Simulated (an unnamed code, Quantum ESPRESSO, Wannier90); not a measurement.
# straight Os chain, spacing 2.28 Å: Wannier functions and conductance, part 4 of 6

Aim: a Wannier model and the conductance steps that follow from it, for this wire: straight Os chain, spacing 2.28 Å.

Quantum ESPRESSO 7.5 and Wannier90 3.1.0; plane-wave DFT, PBE, PseudoDojo norm-conserving pseudopotentials; cross-check by the unnamed code with PAW datasets.

So far. Step 2 (Self-consistent run): The run needed 9 iterations to bring the estimated error under 1e-07 Ry. Step 6 (Wannier functions and transport, with dis_win_max − E_F …): The outer window must hold at least num_wann states at every k: widen it, with enough bands computed to fill it.

## 9. Localisation, bands and conductance

Level of this step: maximally localised Wannier functions and ballistic conductance; plane-wave DFT, PBE, PseudoDojo norm-conserving pseudopotentials (Wannier90).

After disentangling and localising, transport_mode = bulk builds principal layers from hoppings within dist_cutoff and counts open channels.

File wan.win:

```
num_wann = 9
num_bands = 37
num_iter = 200
num_print_cycles = 20
conv_tol = 1e-8
conv_window = 5
guiding_centres = true
dis_num_iter = 1500
dis_conv_tol = 1e-8
dis_win_min = -13.3687
dis_win_max = 17.6313
dis_froz_max = -0.8687
search_shells = 120
fermi_energy = -2.3687

transport = true
transport_mode = bulk
one_dim_axis = z
dist_cutoff = 18.14
dist_cutoff_mode = one_dim
tran_win_min = -4.0
tran_win_max = 2.0
tran_energy_step = 0.02

bands_plot = true
bands_num_points = 96
begin kpoint_path
G 0.0 0.0 0.0 Z 0.0 0.0 0.5
end kpoint_path

begin projections
Os:s;p;d
end projections

begin unit_cell_cart
ang
  8.0000000000 0.0000000000 0.0000000000
  0.0000000000 8.0000000000 0.0000000000
  0.0000000000 0.0000000000 2.2800000000
end unit_cell_cart

begin atoms_frac
  Os 0.0000000000 0.0000000000 0.0000000000
end atoms_frac

mp_grid = 1 1 16
begin kpoints
  0.0 0.0 0.0000000000
  0.0 0.0 0.0625000000
  0.0 0.0 0.1250000000
  0.0 0.0 0.1875000000
  0.0 0.0 0.2500000000
  0.0 0.0 0.3125000000
  0.0 0.0 0.3750000000
  0.0 0.0 0.4375000000
  0.0 0.0 0.5000000000
  0.0 0.0 0.5625000000
  0.0 0.0 0.6250000000
  0.0 0.0 0.6875000000
  0.0 0.0 0.7500000000
  0.0 0.0 0.8125000000
  0.0 0.0 0.8750000000
  0.0 0.0 0.9375000000
end kpoints
```

Launch:

```
$ OMP_NUM_THREADS=1 wannier90.x wan > wan.run.log
```

The program printed:

```text
[banner, memory and clock lines left out]
+---------------------------------------------------+
             |                                                   |
             |                   WANNIER90                       |
             |                                                   |
             +---------------------------------------------------+
             |                                                   |
             |        Welcome to the Maximally-Localized         |
             |        Generalized Wannier Functions code         |
             |                             |
             |                                                   |
             |                                                   |
             |  Wannier90 Developer Group:                       |
             |    Giovanni Pizzi    (EPFL)                       |
             |    Valerio Vitale    (Cambridge)                  |
             |    David Vanderbilt  (Rutgers University)         |
             |    Nicola Marzari    (EPFL)                       |
             |    Ivo Souza         (Universidad del Pais Vasco) |
             |    Arash A. Mostofi  (Imperial College London)    |
             |    Jonathan R. Yates (University of Oxford)       |
             |                                                   |
             |  For the full list of Wannier90 3.x authors,      |
             |  please check the code documentation and the      |
             |  README on the GitHub page of the code            |
             |                                                   |
             |                                                   |
             |                                                   |
             |  [ref] "Wannier90 as a community code:            |
             |        new features and applications",            |
             |        165902 (2020).                             |
             |            |
             |                                                   |
             |  in any publications arising from the use of      |
             |                                                   |
             |  [ref] "Maximally Localized Generalised Wannier   |
             |         Functions for Composite Energy Bands"     |
             |         N. Marzari and D. Vanderbilt              |
             |         Phys. Rev. B 56 12847 (1997)              |
             |                                                   |
             |  [ref] "Maximally Localized Wannier Functions     |
             |         for Entangled Energy Bands"               |
             |         I. Souza, N. Marzari and D. Vanderbilt    |
             |         Phys. Rev. B 65 035109 (2001)             |
             |                                                   |
             |                                                   |
             | Copyright (c) 1996-2020                           |
             |        The Wannier90 Developer Group and          |
             |        individual contributors                    |
             |                                                   |
             |      Release: 3.1.0        5th March    2020      |
             |                                                   |
             | This program is free software; you can            |
             | redistribute it and/or modify it under the terms  |
             | of the GNU General Public License as published by |
             | the Free Software Foundation; either version 2 of |
             | the License, or (at your option) any later version|
             |                                                   |
             | This program is distributed in the hope that it   |
             | will be useful, but WITHOUT ANY WARRANTY; without |
             | even the implied warranty of MERCHANTABILITY or   |
             | FITNESS FOR A PARTICULAR PURPOSE. See the GNU     |
             | General Public License for more details.          |
             |                                                   |
             | You should have received a copy of the GNU General|
             | Public License along with this program; if not,   |
             | write to the Free Software Foundation, Inc.,      |
             | 675 Mass Ave, Cambridge, MA 02139, USA.           |
             |                                                   |
             +---------------------------------------------------+
             +---------------------------------------------------+

 ******************************************************************************
 * -> Using CODATA 2006 constant values                                       *
 *    (                      *
 * -> Using Bohr value from CODATA                                            *
 ******************************************************************************

 Running in serial (with parallel executable)

                                    ------
                                    SYSTEM
                                    ------

                              Lattice Vectors (Ang)
                    a_1     8.000000   0.000000   0.000000
                    a_2     0.000000   8.000000   0.000000
                    a_3     0.000000   0.000000   2.280000

                   Unit Cell Volume:     145.92000  (Ang^3)

                        Reciprocal-Space Vectors (Ang^-1)
                    b_1     0.785398   0.000000   0.000000
                    b_2     0.000000   0.785398   0.000000
                    b_3     0.000000   0.000000   2.755783

 *----------------------------------------------------------------------------*
 |   Site       Fractional Coordinate          Cartesian Coordinate (Ang)     |
 +----------------------------------------------------------------------------+
 | Os   1   0.00000   0.00000   0.00000   |    0.00000   0.00000   0.00000    |
 *----------------------------------------------------------------------------*
                                ------------
                                K-POINT GRID
                                ------------

             Grid size =  1 x  1 x 16      Total points =   16

 *---------------------------------- MAIN ------------------------------------*
 |  Number of Wannier Functions               :                 9             |
 |  Number of Objective Wannier Functions     :                 9             |
 |  Number of input Bloch states              :                37             |
 |  Output verbosity (1=low, 5=high)          :                 1             |
[...]
Sum of centres and spreads ( -0.082646,  1.479556, -3.437278 )    12.97918216

     40    -0.727E-02     0.2436338878       12.9791821632       3.72  <-- CONV
        O_D=      0.0670330 O_OD=      2.7736226 O_TOT=     12.9791822 <-- SPRD
 Delta: O_D=  0.1225590E-02 O_OD= -0.8496111E-02 O_TOT= -0.7270520E-02 <-- DLTA
 Cycle:     60
[...]
Sum of centres and spreads ( -0.082123,  1.489989, -3.437506 )    12.68801335

     60    -0.904E-02     0.2840043653       12.6880133454       3.74  <-- CONV
        O_D=      0.0663759 O_OD=      2.4831109 O_TOT=     12.6880133 <-- SPRD
 Delta: O_D=  0.8521900E-03 O_OD= -0.9888287E-02 O_TOT= -0.9036097E-02 <-- DLTA
 Cycle:     80
[...]
Sum of centres and spreads ( -0.015106,  1.500196, -3.437314 )    12.57013487

     80    -0.537E-02     0.2160341931       12.5701348687       3.77  <-- CONV
        O_D=      0.0651286 O_OD=      2.3664797 O_TOT=     12.5701349 <-- SPRD
 Delta: O_D= -0.2205231E-03 O_OD= -0.5152974E-02 O_TOT= -0.5373497E-02 <-- DLTA
 Cycle:    100
[...]
Sum of centres and spreads (  0.034474,  1.509777, -3.437314 )    12.47098191

    100    -0.464E-02     0.1954625853       12.4709819103       3.79  <-- CONV
        O_D=      0.0637837 O_OD=      2.2686716 O_TOT=     12.4709819 <-- SPRD
 Delta: O_D=  0.1203538E-02 O_OD= -0.5847504E-02 O_TOT= -0.4643966E-02 <-- DLTA

 Writing checkpoint file wan.chk... done

 Cycle:    120
[...]
Sum of centres and spreads (  0.066595,  1.512490, -3.437392 )    12.40440369

    120    -0.175E-02     0.1255308538       12.4044036860       3.81  <-- CONV
        O_D=      0.0612854 O_OD=      2.2045917 O_TOT=     12.4044037 <-- SPRD
 Delta: O_D=  0.1283516E-03 O_OD= -0.1882604E-02 O_TOT= -0.1754253E-02 <-- DLTA
 Cycle:    140
[...]
Sum of centres and spreads (  0.077944,  1.512093, -3.437338 )    12.38222759

    140    -0.642E-03     0.0743087598       12.3822275929       3.84  <-- CONV
        O_D=      0.0613474 O_OD=      2.1823536 O_TOT=     12.3822276 <-- SPRD
 Delta: O_D= -0.1361264E-03 O_OD= -0.5054815E-03 O_TOT= -0.6416080E-03 <-- DLTA
 Cycle:    160
[...]
Sum of centres and spreads (  0.082427,  1.511165, -3.437343 )    12.37643687

    160    -0.148E-03     0.0354281777       12.3764368693       3.86  <-- CONV
        O_D=      0.0609279 O_OD=      2.1769824 O_TOT=     12.3764369 <-- SPRD
 Delta: O_D=  0.9857537E-04 O_OD= -0.2461573E-03 O_TOT= -0.1475819E-03 <-- DLTA
 Cycle:    180
[...]
Sum of centres and spreads (  0.084196,  1.510471, -3.437353 )    12.37479402

    180    -0.415E-04     0.0190934792       12.3747940226       3.88  <-- CONV
        O_D=      0.0606040 O_OD=      2.1756634 O_TOT=     12.3747940 <-- SPRD
 Delta: O_D= -0.5103292E-05 O_OD= -0.3635115E-04 O_TOT= -0.4145444E-04 <-- DLTA
 Cycle:    200
[...]
Sum of centres and spreads (  0.084779,  1.510172, -3.437345 )    12.37417020

    200    -0.259E-04     0.0149602188       12.3741701985       3.91  <-- CONV
        O_D=      0.0606552 O_OD=      2.1749884 O_TOT=     12.3741702 <-- SPRD
 Delta: O_D= -0.3297921E-04 O_OD=  0.7085836E-05 O_TOT= -0.2589337E-04 <-- DLTA

 Writing checkpoint file wan.chk... done

 Final State
[...]
WF centre and spread    2  (  0.117629,  2.207028, -4.574019 )     2.03201544
  WF centre and spread    3  ( -0.897365, -0.032755,  0.000772 )     1.43407908
  WF centre and spread    4  (  0.018768, -1.167118, -0.001191 )     1.61280352
  WF centre and spread    5  (  0.065021,  0.231925,  0.003555 )     1.15222202
  WF centre and spread    6  ( -0.005847,  0.000284, -0.000511 )     0.96921507
  WF centre and spread    7  (  0.000917, -0.063230, -0.003084 )     1.00436856
  WF centre and spread    8  (  0.855754, -0.037584,  0.000284 )     1.41584202
  WF centre and spread    9  ( -0.092685,  0.066628,  0.000193 )     1.04571806
  Sum of centres and spreads (  0.084779,  1.510172, -3.437345 )    12.37417020

         Spreads (Ang^2)       Omega I      =    10.138526586
        ================       Omega D      =     0.060655207
                               Omega OD     =     2.174988405
    Final Spread (Ang^2)       Omega Total  =    12.374170199

 Writing checkpoint file wan.chk... done

 *---------------------------------------------------------------------------*
 |                               PLOTTING                                    |
 *---------------------------------------------------------------------------*

 Translated centres
    translation centre in fractional coordinate:  0.000000  0.000000  0.000000
  WF centre     1  (  0.022587,  0.304993,  1.136655 )
  WF centre     2  (  0.117629,  2.207028, -0.014019 )
  WF centre     3  ( -0.897365, -0.032755,  0.000772 )
  WF centre     4  (  0.018768, -1.167118, -0.001191 )
  WF centre     5  (  0.065021,  0.231925,  0.003555 )
  WF centre     6  ( -0.005847,  0.000284, -0.000511 )
  WF centre     7  (  0.000917, -0.063230, -0.003084 )
  WF centre     8  (  0.855754, -0.037584,  0.000284 )
  WF centre     9  ( -0.092685,  0.066628,  0.000193 )

 Calculating interpolated band-structure

 *---------------------------------------------------------------------------*
 |                              TRANSPORT                                    |
 *---------------------------------------------------------------------------*

 Calculation of Quantum Conductance and DoS: bulk mode

 Maximum imaginary part of the real-space Hamiltonian:     0.171143

     Maximum real part of the real-space Hamiltonian at each lattice point
            Lattice point R           Max |H_ij(R)|
                  -9                     0.000000
                  -8                     0.002327
                  -7                     0.005902
                  -6                     0.003182
                  -5                     0.007776
                  -4                     0.015058
                  -3                     0.108224
                  -2                     0.460300
                  -1                     2.343370
                   0                     5.719270
                   1                     2.343370
                   2                     0.460300
                   3                     0.108224
                   4                     0.015058
                   5                     0.007776
                   6                     0.003182
                   7                     0.005902
                   8                     0.002327
                   9                     0.000000

 Number of unit cells inside the principal layer:     8
 Number of Wannier Functions inside the principal layer:    72

 Calculating quantum conductance and density of states... done

 All done: wannier90 exiting
[key lines of the parts left out:]
|  Fermi energy (eV)                         :            -2.369             |
```

Hardware: 1 MPI rank of Intel Xeon Platinum 8488C (Sapphire Rapids), shared host.

Read from the output:

```
lead channels at the Fermi level, one spin                                        : 6.000
total spread                                                                      : 12.37 Å²
gauge-invariant spread                                                            : 10.14 Å²
largest misfit to plane-wave levels between mesh points, inside the frozen window : 0.01117 eV
```

Per spin. Quantum conductance of the perfect wire, open channels against energy, zero at the Fermi level:

energy (eV), quantum conductance of the perfect wire, open channels and a bar from the least value:
```
  -4.0000       3.00 
  -3.7600       3.00 
  -3.5000       3.00 
  -3.2600       3.00 
  -3.0000       3.00 
  -2.7600       3.00 
  -2.5000       3.00 
  -2.2600       3.00 
  -2.0000       4.00 ##########
  -1.7600       4.00 ##########
  -1.5000       4.00 ##########
  -1.2600       6.00 ##############################
  -1.0200       6.00 ##############################
  -0.7600       6.00 ##############################
  -0.5000       6.00 ##############################
  -0.2600       6.00 ##############################
   0.0000       6.00 ##############################
   0.2400       6.00 ##############################
   0.5000       4.00 ##########
   0.7400       4.00 ##########
   1.0000       4.00 ##########
   1.2400       4.00 ##########
   1.5000       3.00 
   1.7400       3.00 
   2.0000       3.00
```

Wannier functions:

| no. | x (Å) | y (Å) | z (Å) | spread (Å²) |
| --- | --- | --- | --- | --- |
| 1 | 0.02259 | 0.305 | 1.137 | 1.708 |
| 2 | 0.1176 | 2.207 | -4.574 | 2.032 |
| 3 | -0.8974 | -0.03275 | 7.72e-4 | 1.434 |
| 4 | 0.01877 | -1.167 | -0.001191 | 1.613 |
| 5 | 0.06502 | 0.2319 | 0.003555 | 1.152 |
| 6 | -0.005847 | 2.84e-4 | -5.11e-4 | 0.9692 |
| 7 | 9.17e-4 | -0.06323 | -0.003084 | 1.004 |
| 8 | 0.8558 | -0.03758 | 2.84e-4 | 1.416 |
| 9 | -0.09269 | 0.06663 | 1.93e-4 | 1.046 |

The electronic bands at the labelled points (eV, zero at the Fermi level; # counts the bands kept):

| point | #1 | #2 | #3 | #4 | #5 | #6 | #7 | #8 |
| --- | --- | --- | --- | --- | --- | --- | --- | --- |
| Γ | -6.68 | -2.23 | -1.40 | -1.40 | 3.00 | 3.18 | 3.18 | 3.33 |
| halfway | -1.71 | -1.71 | -1.46 | -0.83 | -0.58 | -0.58 | 6.58 | 7.32 |
| Z | -4.14 | -4.14 | 0.40 | 0.40 | 1.33 | 6.37 | 10.21 | 10.40 |

The electronic bands as a text plot (rows in eV, shown from -6.7 to 8.0 only):

```
    7.7 |                            **** ***
    7.1 |                        **** ****
    6.5 |                    **** ****                        ***
    5.9 |               **********                        ****
    5.2 |           *********                           **
    4.6 |       ********                              **
    4.0 |   ******                                  **
    3.4 |****                                     **
    2.8 |****                                   **
    2.2 |    ****                              *
    1.6 |       ****                         **              ****
    1.0 |           ***                    **       *********
    0.4 |              ****              **   *******************
   -0.3 |                  ***       *************
   -0.9 |              *****************
   -1.5 |************** ********* ****
   -2.1 |***************          ** ****
   -2.7 |                       **       *****
   -3.3 |                     **              ******
   -3.9 |                  ***                      *************
   -4.5 |                **
   -5.1 |             ***
   -5.8 |         ****
   -6.4 |*********
         Γ                                                      Z
```

Bands and channels are those of the Wannier model: bands that were not projected, and all outside the frozen window, are missing or only approximate.

Disentanglement stopped at its cap on iterations, so these spreads are not final.

At least 1 of the functions sits far from every atom, off the bonds: the outer window has let in states of the vacuum, so the basis is not the atomic one that was projected.

## 10. Neighbour list from wannier90 -pp, with dis_froz_max − E_F = 0.0

A sensitivity test on the input.

wan_w.win is the input of step 9 with these lines changed:

```diff
@@ -11,3 +11,3 @@
 dis_win_max = 17.6313
-dis_froz_max = -0.8687
+dis_froz_max = -2.3687
 search_shells = 120
```

Launch:

```
$ OMP_NUM_THREADS=1 wannier90.x -pp wan_w > wan_w.pp.log
```

## 11. Overlaps and projections

The same post-processing, on the changed run.

File wan_w.p2w.in:

```
&inputpp
  prefix = 'nscf'
  outdir = './out'
  seedname = 'wan_w'
  write_mmn = .true.
  write_amn = .true.
  write_unk = .false.
/
```

Launch:

```
$ OMP_NUM_THREADS=1 mpirun -n 4 pw2wannier90.x -in wan_w.p2w.in > wan_w.p2w.out
```

Hardware: 4 MPI ranks.

(Part 4 of 6 ends here.)

[Logs are printed without paths, hosts, clocks, repeated set-up lines and the standing remarks that a program may print on its own settings, such as how far it seeks lower states.]

[Hosts, paths, dates, database ids (printed as entryN), source tags and the programs' standing remarks are cut or masked in the printed files.]

[Maps of the electrostatic potential energy from the unnamed code leave out the sawtooth potential of an applied field or a dipole correction, so their vacuum need not be flat; planar profiles and work functions include it.]
